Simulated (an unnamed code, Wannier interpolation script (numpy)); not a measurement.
# 1T ReFI monolayer: anisotropy of the anomalous Hall effect

Aim: see how the Hall vector of 1T ReFI monolayer follows the direction of the moments.

Method: PBE, plane waves, spinors with spin–orbit coupling; Wannier interpolation on the unnamed code's states.

### Step 1. Set-up

The cell holds 3 atoms: 1 Re, 1 F and 1 I. Its edges and angles: a = 3.416 Å, b = 3.416 Å, c = 15.940 Å, α = 90.0°, β = 90.0°, γ = 120.0°. own sheet built from covalent radii, 13 A of vacuum; start for a relaxation. Vacuum lies along c.

 

### Step 2. Coarse relaxation

The built sheet is only a guess, so atoms and in-plane cell are relaxed first, cheaply: no spin–orbit coupling and a coarse mesh. The height of the cell is held.

Contents of input.yaml:

```yaml
crystal:
  lattice:
    - [3.41628, 0.0, 0.0]
    - [-1.70814, 2.958585, 0.0]
    - [0.0, 0.0, 15.94]
  atoms:
    - { symbol: Re, position: [0.0, 0.0, 0.52408409], spin: 2.0 }
    - { symbol: F, position: [0.33333333, 0.66666667, 0.58019621] }
    - { symbol: I, position: [0.66666667, 0.33333333, 0.3957197] }
magnetization:
  spin_polarized: true
kpoints:
  mp_grid: { grid: [6, 6, 1] }
scf:
  occupations: { method: fermi_dirac, width: 0.05 }
  max_iter: 100
  lower_state_search: "off"
hamiltonian:
  xc: pbe
  pseudopotentials: { kind: paw, paw: { folder: soft_1 } }
relax:
  adjacent_minimum: "off"
  f_tol: 0.05
  max_steps: 40
  cell: { fix: [c, alpha, beta] }
```

The run is started by

```
$ dft run input.yaml --threads 4 --pin off --max-ram 10240MiB --backend cpu --events-out ev --progress --plain --runs-dir out
```

Numbers of over 12 decimals in the logs are rounded to 6 here.

Log:

```text
Engine: dft, x86_64-unknown-linux-gnu
Pseudopotentials: kind: paw
Pseudopotential: Re, paw, valence charge 15, recommended cutoff 420 eV (normal), soft_1/Re.paw
Pseudopotential: F, paw, valence charge 7, recommended cutoff 420 eV (normal), soft_1/F.paw
Pseudopotential: I, paw, valence charge 17, recommended cutoff 420 eV (normal), soft_1/I.paw
[...]
F+E_penalty+E_count = -19186.88508708 eV   max|allowed force component| = 7.529e-3 eV/Å   (the final SCF, on the basis selected at the relaxed cell)
  cell:  # Å, volume = 181.9479 Å³
    - [3.630480, 0.0, 0]
    - [-1.815240, 3.144088, 0]
    - [0, 0, 15.94]
  atoms:
    - { symbol: Re, position: [0, 0, 0.505108] }
    - { symbol: F, position: [0.333333, 0.666667, 0.582371] }
    - { symbol: I, position: [0.666667, 0.333333, 0.412521] }
[key lines of the parts left out:]
SCF converged after 8 iterations
Magnetization: -0.0000 μB (19.5000 up, 19.5000 down)
Free energy (F): -19186.885087 eV
Fermi energy:    1.152936 eV
P = ⅓ Tr σ = 0.0120 GPa (0.120 kbar)
```

Wall time 24 s (4 threads of Intel Xeon Platinum 8488C (Sapphire Rapids), shared host); peak memory 0.51 GiB; 83 s of CPU time.

Step by step:

```tsv
step	energy less that of the first step (eV)	largest force component (eV/Å)	pressure (GPa)	volume (Å³)
1	0.0000	2.9675	0.34	161.11
2	-0.4946	0.8610	1.77	155.24
3	-0.5084	0.6088	-1.74	158.91
4	-0.5551	0.1126	0.20	156.68
5	-0.5571	0.0780	0.06	157.31
6	-0.6067	0.7039	-0.26	162.74
7	-0.3983	4.0367	1.32	178.50
8	-0.6839	0.7306	-0.41	170.36
9	-0.7224	0.7223	0.21	178.33
10	-0.7354	0.1111	0.10	178.08
11	-0.7369	0.0155	-0.02	179.92
12*	-0.7504	0.0180	0.10	179.92
13	-0.7512	0.0072	0.01	181.95
14*	-0.7519	0.0075	0.01	181.95
```

Relaxation steps marked * repeat the geometry before them on a plane-wave basis chosen anew for their cell, so energy and pressure can jump there. Relaxation step 7 was tried and not accepted.

The run keeps the 6 symmetry operations that it works with, so distortions that break them were not tested.

```tsv
cell as run	before	after	change
a (Å)	3.416	3.630	+6.3 %
b (Å)	3.416	3.630	+6.3 %
```

The atoms that moved most (Å, along periodic axes as changes of fractional coordinates times the final cell, across vacuum about the mean position):

```tsv
atom	dx	dy	dz	length
Re1	0.000	0.000	-0.302	0.302
I3	0.000	0.000	0.268	0.268
F2	0.000	0.000	0.035	0.035
```

The relaxed structure:

```xyz
3
Lattice="3.6305 0.0000 0.0000 -1.8152 3.1441 0.0000 0.0000 0.0000 15.9400" Properties=species:S:1:pos:R:3
Re    0.0000    0.0000    8.0514
F     0.0000    2.0961    9.2830
I     1.8152    1.0480    6.5756
```

### Step 3. Relaxation

A finer mesh and a tighter force limit carry the relaxation on; a new start also renews the basis for the changed cell.

input.yaml, the sections that differ from step 2:

```yaml
crystal:
  lattice:
    - [3.6304801615, 0.0, 0.0]
    - [-1.8152400808, 3.1440880478, 0.0]
    - [0.0, 0.0, 15.94]
  atoms:
    - { symbol: Re, position: [0.0, 0.0, 0.5051083371], spin: 2.0 }
    - { symbol: F, position: [0.3333333333, 0.6666666667, 0.5823707999] }
    - { symbol: I, position: [0.6666666667, 0.3333333333, 0.412520863] }
kpoints:
  mp_grid: { grid: [8, 8, 1] }
relax:
  adjacent_minimum: "off"
  f_tol: 0.01
  max_steps: 60
  cell: { fix: [c, alpha, beta] }
# magnetization, scf, hamiltonian: as in step 2
```

Log:

```text
[...]
Crystal: 3 atoms, lattice volume = 181.948 Å³
Basis set: ecut = 420 eV, 3533 PW (Γ), exchange–correlation on 50×50×216 points (8 copies of the dense FFT grid, shifted against one another)
Bands: 25, of which v1, the nominal top of the filled ones, is band 20 counted from 1 (19 counted from 0)
Symmetry: 6 space group operations
[...]
--- Relaxed structure (5 steps of the walk, 4 accepted, 1 SCFs on fresh bases) ---
[...]
cell:  # Å, volume = 189.7172 Å³
    - [3.707182, 2.94774241700372e-11, 0]
    - [-1.853591, 3.210514, 0]
    - [0, 0, 15.94]
  atoms:
    - { symbol: Re, position: [4.652395373150419e-19, -1.1630988433036272e-19, 0.506348] }
    - { symbol: F, position: [0.333333, 0.666667, 0.577263] }
    - { symbol: I, position: [0.666667, 0.333333, 0.416389] }
[key lines of the parts left out:]
SCF converged after 9 iterations
Magnetization: 0.9998 μB (19.9999 up, 19.0001 down)
Free energy (F): -19186.948935 eV
Fermi energy:    1.092668 eV
P = ⅓ Tr σ = 0.0178 GPa (0.178 kbar)
```

It took 11 s on 4 threads; peak memory 0.54 GiB.

The steps of the relaxation:

```tsv
step	energy less that of the first step (eV)	largest force component (eV/Å)	pressure (GPa)	volume (Å³)
1	0.0000	0.2024	0.27	181.95
2	-0.0193	0.1001	0.23	188.92
3	-0.0168	0.3031	-0.32	190.18
4	-0.0203	0.0173	0.04	189.38
5	-0.0203	0.0002	-0.01	189.72
6*	-0.0235	0.0010	0.02	189.72
```

Relaxation steps marked * repeat the geometry before them on a plane-wave basis chosen anew for their cell, so energy and pressure can jump there. Relaxation step 3 was tried and not accepted.

The run keeps the 6 symmetry operations that it works with, so distortions that break them were not tested.

```tsv
cell as run	before	after	change
a (Å)	3.630	3.707	+2.1 %
b (Å)	3.630	3.707	+2.1 %
```

The atoms that moved most (Å, along periodic axes as changes of fractional coordinates times the final cell, across vacuum about the mean position):

```tsv
atom	dx	dy	dz	length
F2	0.000	0.000	-0.081	0.081
I3	0.000	0.000	0.062	0.062
Re1	0.000	0.000	0.020	0.020
```

Final coordinates:

```cif
data_structure
_symmetry_space_group_name_H-M 'P 1'
_symmetry_Int_Tables_number 1
_cell_length_a 3.7072
_cell_length_b 3.7072
_cell_length_c 15.9400
_cell_angle_alpha 90.000
_cell_angle_beta 90.000
_cell_angle_gamma 120.000
_cell_volume 189.72
loop_
_atom_site_label
_atom_site_type_symbol
_atom_site_fract_x
_atom_site_fract_y
_atom_site_fract_z
_atom_site_occupancy
Re1 Re 0.00000 0.00000 0.50635 1
F2 F 0.33333 0.66667 0.57726 1
I3 I 0.66667 0.33333 0.41639 1
```

The net moment goes from 0.00 to 1.00 μB between the two meshes, so the state isn't converged in the mesh.

The relaxations use PAW potentials, the runs below norm-conserving ones.

### Step 4. SCF on spinors, the unnamed code

Anomalous and spin Hall currents need spin–orbit coupling here, so the states are spinors from the start. The run fixes the density and the energy scale for the windows of the Wannier step. With the coupling on, the direction of the moments lowers the symmetry and decides which components may be finite. A path through the zone is solved too, as a test for the model.

Starting order: parallel moments, majority spin along (0.00, 0.00, 1.00).

Contents of input.yaml:

```yaml
crystal:
  lattice:
    - [3.7071820553, 0.0, 0.0]
    - [-1.8535910277, 3.2105138364, 0.0]
    - [0.0, 0.0, 15.94]
  atoms:
    - { symbol: Re, position: [0.0, 0.0, 0.5063481725], spin: 2.0, spin_axis: [0.0, 0.0, 1.0] }
    - { symbol: F, position: [0.3333333333, 0.6666666667, 0.5772627362] }
    - { symbol: I, position: [0.6666666667, 0.3333333333, 0.4163890913] }
kpoints:
  mp_grid: { grid: [7, 7, 1] }
  band_path:
    path:
      - [0.0, 0.0, 0.0]
      - [0.5, 0.0, 0.0]
      - [0.3333333333, 0.3333333333, 0.0]
      - [0.0, 0.0, 0.0]
    npoints: 15
scf:
  occupations: { method: fermi_dirac, width: 0.05 }
  n_extra_bands: 9
  max_iter: 120
  lower_state_search: "off"
hamiltonian:
  xc: pbe
  pseudopotentials: { kind: nc_fr }
magnetization:
  noncollinear: true
  spin_orbit: true
basis:
  ecutwfc: 910.0
output:
  write_bands: true
  eigenvalues: true
checkpoint:
  write: ck
```

Log:

```text
Warning: basis.ecutwfc = 910 eV is below the records' recommended 1142.878222 eV, and the density's cutoff is lower with it unless basis.ecutrho_ratio is high enough to keep the records' density cutoff: compare with a run at a higher cutoff
[...]
Crystal: 3 atoms, lattice volume = 189.717 Å³
Basis set: ecut = 910 eV, 11713 PW (Γ)
[...]
k-point 0: bands = [... 25 lower, -0.7020, -0.5007, -0.2360, 0.0547, 0.3552, 2.1216, 2.2525, 2.6274, ... 5 higher]
  k-point 1: bands = [... 25 lower, -0.5172, -0.4168, -0.1113, 0.2161, 0.5156, 1.9052, 2.2534, 2.6164, ... 5 higher]
  k-point 2: bands = [... 25 lower, -0.5474, -0.1903, 0.0906, 0.5448, 0.7635, 1.5067, 1.9112, 2.5414, ... 5 higher]
  k-point 11: bands = [... 25 lower, -0.2818, 0.1382, 0.2914, 0.4909, 0.6761, 1.5514, 1.9164, 2.7404, ... 5 higher]
[key lines of the parts left out:]
SCF converged after 21 iterations
Magnetization: |M| = 0.8368 μB,  M = (+0.0000, -0.0000, +0.8368) μB
Free energy (F): -3386.139762 eV
Fermi energy:    0.664970 eV
```

Wall time 66 s (4 threads); peak memory 2 GiB.

Read from the output:

```
Fermi energy  : 0.6650 eV
magnetization : 0.8368 μB
```

The run ends ferromagnetic, in the typed pattern.

The cutoff lies under the one recommended for these potentials, to save time; total energies need not be converged at it.

### Step 5. Topological invariants

The run restarts from the converged density, follows the filled states over planes of the zone, and reads parities where the symmetry of the state allows it.

input.yaml, the sections that differ from step 4:

```yaml
kpoints:
  mp_grid: { grid: [7, 7, 1] }
checkpoint:
  read: ck
output:
  topological_invariants: true
# crystal, scf, hamiltonian, magnetization, basis: as in step 4
```

Log:

```text
[...]
Crystal: 3 atoms, lattice volume = 189.717 Å³
Basis set: ecut = 910 eV, 11713 PW (Γ)
Bands: 38, of which v1, the nominal top of the filled ones, is band 29 counted from 1 (28 counted from 0)
Symmetry: 3 space group operations + 3 with time reversal
[...]
k-points: 12 of 49 (time reversal used)
[...]
the run has no time-reversal symmetry; each plane has a Chern number C
  bands 29 and 30 are separated throughout the plane, as estimated from the states at the SCF's k-points
  smallest direct gap kept (no minimum is searched for): 0.0305 eV, known to 6.6e-4 eV, at k = (0.6071, 0.7857, 0.0000) in reciprocal vectors
  plane       C
  k3 = 0      2
[key lines of the parts left out:]
Converged-ψ floor refinement (derivative, response, wavefunction or occupation consumer): ⟨swp⟩=7.8  Hψ=2008  notcnv=0
SCF converged after 3 iterations
Magnetization: |M| = 0.8368 μB,  M = (+0.0000, -0.0000, +0.8368) μB
Free energy (F): -3386.139762 eV
Fermi energy:    0.664962 eV
```

It took 57 s on 4 threads; peak memory 4 GiB; 3.5 min of CPU time.

Planes of the zone:

```tsv
normal	place	result
b3	centre	Chern number 2
```

A finite Chern number means a quantised Hall conductance where the Fermi energy lies in the gap. But these bands overlap the next ones in energy by 0.44 eV, so the system conducts: the index belongs to the lowest 29 bands, and no quantised response follows.

### Step 6. Overlaps and projections

Hall sums need up to millions of k-points, far too many to solve directly. Wannier functions carry the Hamiltonian from a coarse mesh to any point. States in the frozen window are kept exactly on the mesh, and the wide outer window gives the s and p orbitals states to project on.

Trial orbitals: Re 6s, Re 5d, F 2s, F 2p, I 5s and I 5p (28 spinor functions). The windows are counted from the Fermi energy of the run before: outer to 10.0 eV above it, frozen to 1.9 eV.

input.yaml, the sections that differ from step 5:

```yaml
checkpoint:
  read: ck
  post_process_only: true
output:
  wannier:
    kmesh: [4, 4, 1]
    projections:
      - { species: Re, l: s, shell: 6 }
      - { species: Re, l: d, shell: 5 }
      - { species: F, l: s, shell: 2 }
      - { species: F, l: p, shell: 2 }
      - { species: I, l: s, shell: 5 }
      - { species: I, l: p, shell: 5 }
    seedname: w
    disentanglement:
      window: [-23.15, 10.66]
      frozen_window: [-23.15, 2.56]
      conv_tol: 1.0e-07
      mix: 1.0
    minimise: true
    stability_check: false
    conv_tol: 1.0e-05
    max_iter: 1500
    write_tb: true
    ahc: { kmesh: [16, 16, 1], sigma_tolerance_s_per_cm: 50.0 }
# crystal, kpoints, scf, hamiltonian, magnetization, basis: as in step 5
```

Log:

```text
[...]
Crystal: 3 atoms, lattice volume = 189.717 Å³
Basis set: ecut = 910 eV, 11713 PW (Γ)
Bands: 38, of which v1, the nominal top of the filled ones, is band 29 counted from 1 (28 counted from 0)
Symmetry: 3 space group operations + 3 with time reversal
[...]
k-points: 12 of 49 (time reversal used)
Projection manifold: j_resolved (fully-relativistic pseudo-atomic orbitals)
[...]
WARN: <dir> 36 periodic images of 36 elements of H(R) lie 4.88e-4 to 1.95e-3 Å beyond their element's nearest image, near the 9.77e-4 Å window within which an element is shared among its images; whether they share it moves the interpolated H(k) by 3.5e-2 eV (Frobenius norm, root mean square over the Brillouin zone); at the model's own mesh points H(k) does not change
[key lines of the parts left out:]
Magnetization: |M| = 0.8368 μB,  M = (+0.0000, -0.0000, +0.8368) μB
Free energy (F): -3386.139762 eV
Fermi energy:    0.664970 eV
```

Run time: 40 s. Hardware: 4 threads; peak memory 1.7 GiB.

Numbers from this step:

| Item | Value |
| --- | --- |
| gauge-invariant spread | 31.26 Å² |
| total spread | 36.93 Å² |
| line searches of the spread | 894 |
| subspace iterations | 40 |

The run warns that some states missed the solver's threshold; the test on the path below shows whether that reached the model.

(Part 1 of 2 ends here.)

[Logs and program files are shortened in this print: banners, set-up blocks, solver, clock and traceback lines can be left out without a mark of their own.]

[Logs are printed without paths, hosts, clocks, repeated set-up lines and the standing remarks that a program may print on its own settings, such as how far it seeks lower states.]

[Hosts, paths, dates, database ids (printed as entryN), source tags and the programs' standing remarks are cut or masked in the printed files.]

[Where a cell is said to come from a database of computed structures, the database is the Materials Project.]

[Lattice constants of own cells that a recipe calls measured were typed without a cited source.]
